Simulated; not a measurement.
# Is Pb(111) film of 5 layers a stable metal?, part 2 of 3

Question: is the lattice of Pb(111) film of 5 layers stable, and if so, what are its coupling constant and resistivity?

DFT PBE, scalar-relativistic, plane waves, PAW; PAW set soft_1.

So far: The structure; Relaxing cell and atoms.

## (3) Tight relaxation

Phonons are second derivatives about the minimum, so the remaining forces must be small: the thresholds are tightened.

File input.yaml:

```yaml
crystal:
  lattice:
    - [3.5321656334, 0.0, 0.0]
    - [-1.7660828167, 3.0589451689, 0.0]
    - [0.0, 0.0, 46.6630752747]
  atoms:
    - { symbol: Pb, position: [0.0, 0.0, 0.1171287269] }
    - { symbol: Pb, position: [0.3333333333, 0.6666666667, 0.1761128635] }
    - { symbol: Pb, position: [0.6666666667, 0.3333333333, 0.240356426] }
    - { symbol: Pb, position: [0.0, 0.0, 0.3045999886] }
    - { symbol: Pb, position: [0.3333333333, 0.6666666667, 0.3635841251] }
  periodic: [true, true, false]
kpoints:
  mp_grid: { grid: [9, 9, 1] }
hamiltonian:
  xc: pbe
  pseudopotentials: { kind: paw, paw: { folder: soft_1 } }
scf:
  occupations: { method: methfessel_paxton, width: 0.2 }
output:
  forces: true
  stress: true
  eigenvalues: true
  write_density: true
  write_potential: true
  elf: true
  volumetric_format: npy
relax:
  adjacent_minimum: "off"
  f_tol: 0.001
  max_steps: 60
  cell: { stress_2d_tol: 0.002 }
```

Command:

```sh
dft run input.yaml --threads 8 --pin off --max-ram 20480MiB --backend cpu --events-out ev --progress --plain --runs-dir out
```

Numbers of over 12 decimals in the logs are rounded to 6 here.

What it wrote:

```text
[the first part of the log is left out]
  E_closure    = 0.000000  (closes the sum)
  Σ components = -59543.802611   (vs F -59543.802611, Δ=0.00e0)
--- Forces (eV/Å), atoms counted from 1 ---
  atom   1  Pb    -0.00000000     0.00000000     0.00007350
  atom   2  Pb     0.00000000    -0.00000000    -0.00004445
  atom   3  Pb     0.00000000     0.00000000     0.00000000
  atom   4  Pb    -0.00000000     0.00000000     0.00004445
  atom   5  Pb     0.00000000    -0.00000000    -0.00007350
  max |Σ_I F_I| component: 2.31e-18 eV/Å
--- 2D stress c σ (N/m, compression-positive) ---
       -0.000445      -0.000000       0.000000
       -0.000000      -0.000445       0.000000
        0.000000       0.000000      -0.000000
  P = ½ c Tr σ = -0.0004 N/m
--- Band table (eV; the first three rows and the last of 12) ---
[...]
° read free of the cell's end (the report's vacuum.weakly_bound_levels)
[...]
--- Relaxed structure (5 steps of the walk, 5 accepted, 1 SCFs on fresh bases) ---
[...]
cell:  # Å, volume = 504.8870 Å³
    - [3.534639, 0, 0]
    - [-1.767320, 3.061087, 0]
    - [0, 0, 46.6630752747]
  atoms:
[...]
- { symbol: Pb, position: [0.333333, 0.666667, 0.176299] }
    - { symbol: Pb, position: [0.666667, 0.333333, 0.240356] }
[...]
- { symbol: Pb, position: [0.333333, 0.666667, 0.363262] }
```

It took 21 s on 8 threads of Arm Neoverse V1, shared host; peak memory 1.3 GiB; 2.6 min of CPU time.

Step by step:

| step | energy less that of the first step (eV) | largest force component (eV/Å) | volume (Å³) |
| --- | --- | --- | --- |
| 1 | 0.0000 | 0.0064 | 504.18 |
| 2 | 0.0000 | 0.0010 | 504.16 |
| 3 | -0.0001 | 0.0006 | 504.39 |
| 4 | 0.0000 | 0.0023 | 504.98 |
| 5 | 0.0000 | 0.0001 | 504.89 |
| 6 | -0.0001 | 0.0001 | 504.89 |

The log counts 1 steps on a newly chosen plane-wave basis, not all of them marked here; energy and pressure can jump at such steps.

| cell as run | before | after | change |
| --- | --- | --- | --- |
| a (Å) | 3.532 | 3.535 | +0.1 % |
| b (Å) | 3.532 | 3.535 | +0.1 % |

The atoms that moved most (Å, along periodic axes as changes of fractional coordinates times the final cell, across vacuum about the mean position):

| atom | dx | dy | dz | length |
| --- | --- | --- | --- | --- |
| Pb1 | 0.000 | 0.000 | 0.015 | 0.015 |
| Pb5 | 0.000 | 0.000 | -0.015 | 0.015 |
| Pb2 | 0.000 | 0.000 | 0.009 | 0.009 |
| Pb4 | 0.000 | 0.000 | -0.009 | 0.009 |

The relaxed structure:

```xyz
5
Lattice="3.5346 0.0000 0.0000 -1.7673 3.0611 0.0000 0.0000 0.0000 46.6631" Properties=species:S:1:pos:R:3
Pb    0.0000    0.0000    5.4806
Pb    0.0000    2.0407    8.2266
Pb    1.7673    1.0204   11.2158
Pb    0.0000    0.0000   14.2049
Pb    0.0000    2.0407   16.9509
```

ELF in the ca plane at fractional y = 0.667, with atoms of Pb within 0.2 Å of it. It is the smooth field of the valence electrons, not physical close to the nuclei.

Ten even steps from '0' (0.00) to '9' (0.46), each cell a mean:
```
76545555543467887644678876544566653210000000
86544444433467887644688886544455443210000000
76545677654467787644677776545677765310000000
65457899875446666533466665557899998631000000
54568734887444544322334555568635999842000000
44578400597533433222223455678200799952100000
44578511697544443322233455678402899852100000
55567977986445555432345655568878999741000000
66556788764456777543577766556788887421000000
```
Columns run along c (16.0 Å, from fractional 0.13 to 0.47 of the cell), rows up along a (3.5 Å). Atoms in or near the plane, at fractional coordinates: Pb at (0.18, 0.33), Pb at (0.36, 0.33).

Electrostatic potential energy in the ca plane at fractional y = 0.667, with atoms of Pb within 0.2 Å of it. With pseudopotentials it is smooth inside the atoms' cores, unlike the true potential.

Values in eV, 5 rows by 16 columns, each cell a mean:
```
 -8  -2  -4  -2  -5 -15  -5  -6 -15  -5  -3  -3  -1   0   0   0
 -6  -4 -12  -4  -4 -10  -4  -4 -10  -4  -7 -10  -2   0   0   0
 -2 -17 -43 -18  -2  -3  -1  -2  -3  -3 -31 -40  -7   0   0   0
 -2 -21 -42 -23  -2  -2  -1  -1  -2  -3 -35 -42  -9   0   0   0
 -4  -8 -26  -8  -3  -6  -3  -3  -6  -3 -16 -23  -3   0   0   0
```
Columns run along c (16.0 Å, from fractional 0.13 to 0.47 of the cell; values clipped at the 3rd and 97th percentile), rows up along a (3.5 Å). Atoms in or near the plane, at fractional coordinates: Pb at (0.18, 0.33), Pb at (0.36, 0.33).

Valence density in the ca plane at fractional y = 0.667, with atoms of Pb within 0.2 Å of it. It is the smooth field of the valence electrons, not physical close to the nuclei.

Ten steps, logarithmic in the rise over the least value, from '0' (0.0 e/Å³) to '9' (7.5 e/Å³), each cell a mean:
```
32211222211123443211234432211222110000000000
43211122111123443211234442211121110000000000
32212233211123333211233332212233210000000000
22223465432112222111122222223565421000000000
11235788742111111111111111235788642000000000
11236899853111111100111111236999752100000000
11235899753111111110111111236899742100000000
21224677632112221111112222224677531000000000
32222344321122332211123332222344321000000000
```
Columns run along c (16.0 Å, from fractional 0.13 to 0.47 of the cell), rows up along a (3.5 Å). Atoms in or near the plane, at fractional coordinates: Pb at (0.18, 0.33), Pb at (0.36, 0.33).

## (4) Lattice stability: q 2×2×1, k 6×6×1

Before any scattering is computed, the phonons show whether the structure is a minimum.

File input.yaml:

```yaml
crystal:
  lattice:
    - [3.5346393762, 0.0, 0.0]
    - [-1.7673196881, 3.061087493, 0.0]
    - [0.0, 0.0, 46.6630752747]
  atoms:
    - { symbol: Pb, position: [0.0, 0.0, 0.1174511048] }
    - { symbol: Pb, position: [0.3333333333, 0.6666666667, 0.1762987597] }
    - { symbol: Pb, position: [0.6666666667, 0.3333333333, 0.240356426] }
    - { symbol: Pb, position: [0.0, 0.0, 0.3044140924] }
    - { symbol: Pb, position: [0.3333333333, 0.6666666667, 0.3632617472] }
  periodic: [true, true, false]
kpoints:
  mp_grid: { grid: [6, 6, 1] }
hamiltonian:
  xc: pbe
  pseudopotentials: { kind: paw, paw: { folder: soft_1 } }
scf:
  occupations: { method: methfessel_paxton, width: 0.2 }
output:
  eigenvalues: true
phonons:
  method: dfpt
  qmesh: [2, 2, 1]
  temperatures: { t_max: 1000, t_step: 50 }
  qpath:
    path:
      - [0.0, 0.0, 0.0]
      - [0.5, 0.0, 0.0]
      - [0.33333333, 0.33333333, 0.0]
      - [0.0, 0.0, 0.0]
    npoints: 10
```

What it wrote:

```text
Warning: crystal.symmetry: narrowed to the stabiliser of the run's FFT grids — unitary ops 12 → 6. A phonons.method: dfpt run fills in the rows of the dynamical matrix that it does not solve by its symmetry operations, which is exact only for operations that map its FFT grids onto themselves: filled in by any other, the frequencies could depend on the order in which like atoms are typed, or, by more than the grids' own error, on where the crystal sits among the grids' points. Excluded: 6 operations. The run can therefore solve more perturbations, solve them on more k-points, or both, and cost more. [rest of the remark cut]
[...]
Crystal: 5 atoms, lattice volume = 504.887 Å³
Basis set: ecut = 420 eV, 9773 PW (Γ), exchange–correlation on 48×48×640 points (8 copies of the dense FFT grid, shifted against one another)
Bands: 42, of which v1, the nominal top of the filled ones, is band 35 counted from 1 (34 counted from 0)
Symmetry: 12 space group operations
k-points: 7 of 36 (irreducible under 6 space group operations, time reversal used)
[...]
SCF iter  12: F=-59543.643260 eV  HF=-59543.643260 eV  |F-HF|=1.38e-10  |Δ(HF+E_count)|=  3.35e-10  S|Δr|=    0.00e0  Δρ=2.40e-8  dr2=4.51e-12  ethr=1.00e-12  ⟨swp⟩=18.0  Hψ=2386  notcnv=0
SCF 1 converged in 12 iterations: F = -59543.643260 eV  dr2 = 4.51e-12
[...]
phonons: the bands overlap, so this run is a metal and interpolates without the dipole-dipole term. If the crystal is really an insulator or semiconductor, its LO-TO splitting is missing
NSCF: frozen V_eff on 7 k-points
[...]
DFPT response loops at q = (0, 0, 0) (fractional): preconditioner auto → none (partly filled bands, converged f_vac=0.660); β = 0.50; Broyden in place of MSR1
[...]
SCF converged after 12 iterations
Stability not checked: this state was not tested for a lower state beside it, because cold or Methfessel-Paxton smearing, or corrected tetrahedra, fill the levels in a way that the test cannot read (fill_not_monotonic; see scf.lower_state_search)
Free energy (F): -59543.643260 eV
[...]
Internal energy: -59543.642933 eV  (E = F + TS)
E sigma→0 (E₀):  -59543.643179 eV
Entropy (-TS):   -0.000327 eV (-0.065 meV/atom)
Fermi energy:    -3.690197 eV
[...]
--- Band table (eV; the first three rows and the last of 7) ---
  k-point 0: bands = [... 31 lower, -5.9605, -3.9327, -1.8098 (-1.8098°), -0.5849 (-0.5894°), -0.0230 (-0.0890°), 0.5306, 1.0460, 1.5751, ... 3 higher]
  k-point 1: bands = [... 31 lower, -5.5219, -3.6738, -2.0218, -1.6930, -1.0776 (-1.0776°), -0.9068 (-0.9068°), -0.1880 (-0.1909°), 0.0888 (0.0884°), ... 3 higher]
  k-point 2: bands = [... 31 lower, -5.7474, -5.5204, -4.8592, -4.4794, -3.5522, -3.3413, -1.9261, -1.1068, ... 3 higher]
  k-point 6: bands = [... 31 lower, -6.0903, -6.0903, -5.8746, -5.3684, -5.3684, -4.5713, -4.4829, -4.4829, ... 3 higher]
  ° read free of the cell's end (the report's vacuum.weakly_bound_levels)
--- Phonons (Γ-DFPT): 10 representative perturbations + reference (Σ response iterations 39) ---
  ASR residual: 2.356e-4 → 0.000e0 eV/Å²; symmetrization residual: 1.655e-4 eV/Å²
  The last average, over the group as it would stand without the narrowing to the FFT grids, took up to 7.133e-5 eV/Å² of the zone centre's force constants
  ASR residual per site (eV/Å²): 1.76e-4 1.49e-4 1.58e-4 2.36e-4 1.97e-4
  Γ frequencies (cm⁻¹): 0.00 0.00 0.00 10.58 11.11 11.11 24.69 24.69 38.29 38.29 38.50 38.50 43.36 64.89 77.78
--- Phonons (arbitrary-q DFPT): 2 irreducible q on the 2×2×1 mesh ---
  q = [0.0000, 0.0000, 0.0000] (star 1, of the zone-centre solve; hermiticity 1.27e-4, symmetrization 2.26e-11, taken by the last average 2.73e-5): -0.00 -0.00 0.00 10.58 11.11 11.11 24.69 24.69 38.29 38.29 38.50 38.50 43.36 64.89 77.78
  q = [0.0000, -0.5000, 0.0000] (star 3, 15 solved perturbations on 13 of 36 k-point pairs; hermiticity 4.43e-5, symmetrization 1.43e-5, taken by the last average 2.25e-5): 12.33 21.04 23.77 31.01 32.74 34.35 39.93 41.87 42.64 44.03 58.41 61.78 66.08 75.23 77.50
  sum rule: each row above includes the acoustic sum rule's correction from the zone centre's row sums; it moved no ω² by more than (0.56 cm⁻¹)²
  mesh force constants: q→R imaginary residual 2.76e-17; ASR residual 2.356e-4 → 0.000e0 eV/Å²; symmetrization residual 6.661e-16 eV/Å²
  interpolated dispersion: 31 rows × 15 modes
  density of states and harmonic sums: on the 20×20×1 q-mesh, interpolated from the force constants of a 2×2×1 supercell (no non-analytic term)
  largest difference from the sums on the solved wave vectors: F 1.21e-1 eV, S 1.72e-4 and C_V 5.11e-5 eV/K
  zero-point energy: 0.038804 eV/cell   skipped modes (ω ≤ 0): 11, of them read as no rigid motion or as one in doubt: 8 (1.500e-1 modes/cell left out, lowest -6.49 cm⁻¹)   left out of the sums: 1.05e-2 of the cell's modes: C_V's classical limit lies that fraction below 3 k_B per atom; for a crystal, a wire or a layer, F and S can be off by more, and a phonons.interpolated_qmesh denser along its periods is the remedy for the sampling
```

Run time: 2.1 min. Hardware: 8 threads; peak memory 2.2 GiB.

Reading the cycles: dr2 is the Hartree energy of the density residual (eV), the measure of convergence; HF is the Harris–Foulkes estimate of the energy, which meets the free energy F at convergence.

Numbers from this step:

| Quantity | Value |
| --- | --- |
| zero point energy | 0.03880 eV/cell |
| share of imaginary modes in the plain interpolation between solved wavevectors | 0.01 |
| highest frequency, solved or plainly interpolated | 77.8 cm⁻¹ |

Solved on the 2×2×1 mesh alone; all other wavevectors are interpolated. Phonon branches along the path, in cm⁻¹:

| point | branch 1 | branch 2 | branch 3 | branch 4 | branch 12 | branch 13 | branch 14 | branch 15 |
| --- | --- | --- | --- | --- | --- | --- | --- | --- |
| Γ | 0 | 0 | 0 | 11 | 38 | 43 | 65 | 78 |
| halfway | 8 | 15 | 20 | 24 | 55 | 59 | 66 | 72 |
| M | 12 | 21 | 24 | 31 | 62 | 66 | 75 | 78 |
| halfway | 24 | 27 | 29 | 30 | 61 | 64 | 72 | 74 |
| K | 24 | 31 | 31 | 36 | 61 | 63 | 67 | 67 |
| halfway | 12 | 19 | 22 | 28 | 56 | 60 | 66 | 71 |
| Γ | 0 | 0 | 0 | 11 | 38 | 43 | 65 | 78 |

Phonopy on the run's constants, 19x19x1 mesh, Gaussian sigma 2.0 cm⁻¹. Table of modes, Pb by wavenumber; read off at these points:

| wavenumber (cm⁻¹) | modes, Pb (1/cm⁻¹/cell) |
| --- | --- |
| -15.00 | 0 |
| -12.50 | 1.3e-4 |
| -10.00 | 0.00298 |
| -7.50 | 0.0166 |
| -5.00 | 0.0258 |
| -2.50 | 0.0135 |
| 0.00 | 0.00621 |
| 2.50 | 0.0127 |
| 5.00 | 0.0242 |
| 7.50 | 0.0341 |
| 10.00 | 0.0514 |
| 12.50 | 0.0843 |
| 15.00 | 0.124 |
| 17.50 | 0.142 |
| 20.00 | 0.182 |
| 22.50 | 0.272 |
| 24.40 | 0.310 |
| 25.00 | 0.307 |
| 27.50 | 0.277 |
| 30.00 | 0.283 |
| 32.50 | 0.290 |
| 35.00 | 0.334 |
| 37.50 | 0.382 |
| 39.20 | 0.392 |
| 40.00 | 0.386 |
| 42.50 | 0.316 |
| 45.00 | 0.226 |
| 47.50 | 0.186 |
| 50.00 | 0.162 |
| 52.50 | 0.162 |
| 55.00 | 0.174 |
| 57.50 | 0.179 |
| 60.00 | 0.214 |
| 61.30 | 0.224 |
| 62.50 | 0.217 |
| 65.00 | 0.180 |
| 67.50 | 0.154 |
| 70.00 | 0.188 |
| 71.30 | 0.205 |
| 72.50 | 0.197 |
| 75.00 | 0.130 |
| 77.50 | 0.0544 |
| 80.00 | 0.0108 |
| 82.50 | 6.5e-4 |
| 85.00 | 6.7e-6 |

No LO-TO term; unit eigenvectors of the mass-weighted matrix. Modes at Γ:

| mode | frequency (cm⁻¹) | symmetry |
| --- | --- | --- |
| 1 | 0.0 | unnamed |
| 2 | 0.0 | unnamed |
| 3 | 0.0 | unnamed |
| 4 | 10.6 | unnamed |
| 5 | 11.1 | unnamed |
| 6 | 11.1 | unnamed |
| 7 | 24.7 | Eu |
| 8 | 24.7 | Eu |
| 9 | 38.3 | unnamed |
| 10 | 38.3 | unnamed |
| 11 | 38.5 | unnamed |
| 12 | 38.5 | unnamed |
| 13 | 43.4 | A2u |
| 14 | 64.9 | A1g |
| 15 | 77.8 | A2u |

Displacements in mode 8 (24.7 cm⁻¹), the largest set to 1:
```
Pb1 -0.42  0.04  0.00
Pb2 -0.08  0.01  0.00
Pb3  1.00 -0.10  0.00
Pb4 -0.08  0.01  0.00
Pb5 -0.42  0.04  0.00
```

Displacements in mode 13 (43.4 cm⁻¹), the largest set to 1:
```
Pb1  0.00  0.00 -0.49
Pb2  0.00  0.00 -0.01
Pb3  0.00  0.00  1.00
Pb4  0.00  0.00 -0.01
Pb5  0.00  0.00 -0.49
```

Among the solved wavevectors the lowest mode, translations apart, is 10.6 cm⁻¹, so these are real on this k mesh.

(Continued in part 3 of 3.)

[Logs are printed without paths, hosts, clocks, repeated set-up lines and the standing remarks that a program may print on its own settings, such as how far it seeks lower states.]

[Hosts, paths, dates, database ids (printed as entryN), source tags and the programs' standing remarks are cut or masked in the printed files.]
